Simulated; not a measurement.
# WO2 monolayer (1T): energy less the reference against strain, fitted and tested on a withheld row

System: WO2 monolayer (1T), 1 W and 2 O in the cell. From the study “WO2 monolayer (1T): modes against biaxial strain in the plane of the sheet”.

Method: DFT LDA, scalar-relativistic, plane waves, PAW; PAW set soft_1. Settings shared by all rows: cutoff 420 eV. Spin-orbit coupling is left out, which can matter for the heavy elements here. The starting cell was built on a prototype and not taken from a measurement. The PAW files were made for PBE; the program adapts parts of them to the functional of the run, but their partial waves stay those of PBE, an approximation that was not tested in this session. Only the zone centre was solved, so an instability at another wavevector cannot show here.

Energies are extrapolated to zero smearing, and E0 is that at rest; the cell is clamped and the atoms are relaxed; all runs use 18×18×1 k points and Methfessel-Paxton smearing of 0.2 eV.

Computed values, one withheld:

```
strain (%)  energy less the reference (meV/atom)
        -3                                 30.46
        -2                                 13.18
        -1                                  3.22
         0                                  0.00
         1                                  3.02
         2                                 11.95
         3                                 26.37
         4                                     ?
         5                                 69.73
```

Choose a law, fit it, and give the withheld energy less the reference (strain = 4 %).

**Law.** Counted from rest, the energy starts with the square of the strain, and a cubic term holds the first anharmonic part. In symbols, E = c2 x² + c3 x³, x in %, with energy less the reference in meV/atom.

**Fit.** Least squares on 7 rows gives c2 = 3.1575 and c3 = -0.07386.

```
strain (%)  computed     fit  computed − fit
        -3     30.46  30.412           0.048
        -2     13.18  13.221          -0.041
        -1      3.22   3.231          -0.011
         1      3.02   3.084          -0.064
         2     11.95  12.039          -0.089
         3     26.37  26.423          -0.053
         5     69.73  69.705           0.025
```

The cubic term is negative, so stretching costs less than compression of the same size.

**Prediction.** At strain = 4 % the law predicts 45.793 meV/atom. The computed value is 45.86 meV/atom, 0.067 above the prediction. The row lies between fitted rows, so this is an interpolation. The miss is 1.3 times the rms residual of the fit, 0.053.

Wall times in the study that this comes from, which may hold more runs than are used here (LDA, WO2, 3 atoms, cutoff 420 eV), all on 4 threads of AMD EPYC 9R45 (Zen 5), shared host:

| run | k-mesh | runs | wall time |
| --- | --- | --- | --- |
| cell relaxation | 9×9×1 | 1 | 2.3 s |
| cell relaxation | 18×18×1 | 2 | 2.7 to 3.5 s each |
| DFPT phonons | 18×18×1 | 9 | 18 to 22 s each |
| relaxation of atoms | 18×18×1 | 8 | 2.7 to 3.5 s each |

[Logs are printed without paths, hosts, clocks, repeated set-up lines and the standing remarks that a program may print on its own settings, such as how far it seeks lower states.]

[Hosts, paths, dates, database ids (printed as entryN), source tags and the programs' standing remarks are cut or masked in the printed files.]
